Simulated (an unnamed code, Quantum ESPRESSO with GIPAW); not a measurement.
# Separating shift and quadrupolar coupling in 27Al MQMAS of a model aluminosilicate glass

The model is an aluminosilicate glass of 32 atoms, Si3Al6Ca4O19, relaxed by DFT; shifts by GIPAW (PBE, against aqueous Al3+), field gradients by PAW. The triple-quantum MAS spectrum is simulated at 18.8 T (208.7 MHz, spin 5/2), sheared, with both axes in ppm so that δ_F1 = δ_iso − (10/17) δ_QIS and the centre of gravity δ_F2 = δ_iso + δ_QIS.

```
ridge  atoms  δ_F1 (ppm)  δ_F2 (ppm)
    1      1      105.07       88.80
    2      1       85.52       64.23
    3      1       85.30       67.12
    4      1       79.27       72.84
    5      1       72.40       63.58
    6      1       69.83       60.70
```

**Question.** Find δ_iso and P_Q for each ridge.

δ_iso = (17 δ_F1 + 10 δ_F2) / 27 and δ_QIS = (17/27)(δ_F2 − δ_F1) = −6000 (P_Q/ν0)² ppm, with P_Q = |C_Q| (1 + η²/3)^½.

```
ridge  δ_iso (ppm)  P_Q (MHz)  surroundings in the model  mean bond (Å)  bridge angle (°)
    1         99.0       8.62                      Al[4]          1.770               116
    2         77.6       9.87                      Al[4]          1.791               132
    3         78.6       9.12                      Al[4]          1.791               120
    4         76.9       5.42                      Al[4]          1.764               129
    5         69.1       6.35                      Al[4]          1.787               129
    6         66.4       6.46                      Al[4]          1.770               141
```

The last columns come from the model and can't be read from the spectrum alone. Sites with P_Q over about 8 MHz are hard to excite and would be weak in a measured spectrum. Over the 6 sites of class Al[4], δ_iso falls with the mean bridging angle, by 1.1 ppm for each degree (correlation -0.84; few points, so a rough guide). A cell this small, quenched at 100 K/ps, samples local units but gives no reliable shares of them. Strain and the lack of motion tend to raise the couplings of tetrahedral and modifier sites above measured ones. Non-bridging oxygen on aluminium is rare in real glasses unless modifiers are in large excess, and a fast quench makes more of it. In tests on four oxide crystals this set-up gave field gradients 4 to 9 % above those of a second PAW code at oxygen, and 6 % below at Al in corundum. The k mesh (2×2×2, shifted) is coarse and was not converged for this cell. The reference line of 27Al has a scatter of 4.0 ppm.

Wall times in the study that this comes from, which may hold more runs than are used here (PBE, Ca4Al6Si3O19, 32 atoms, k-mesh 2×2×2), on shared hosts:

| program | run | cutoff | hardware | wall time |
| --- | --- | --- | --- | --- |
| unnamed code | SCF and fields at the nuclei | 420 eV | 4 threads of Arm Neoverse V1 | 19 s |

Each time is that of one step. Some steps read the files of earlier runs, which need not all be listed here.

[Logs are printed without paths, hosts, clocks, repeated set-up lines and the standing remarks that a program may print on its own settings, such as how far it seeks lower states.]

[Hosts, paths, dates, database ids (printed as entryN), source tags and the programs' standing remarks are cut or masked in the printed files.]

[Where a shifted k mesh is named, it is that of the shielding runs; field gradients and relaxations by the unnamed code can have run on the unshifted mesh.]

[This study's Quantum ESPRESSO runs used a patched development version (8.0dev).]
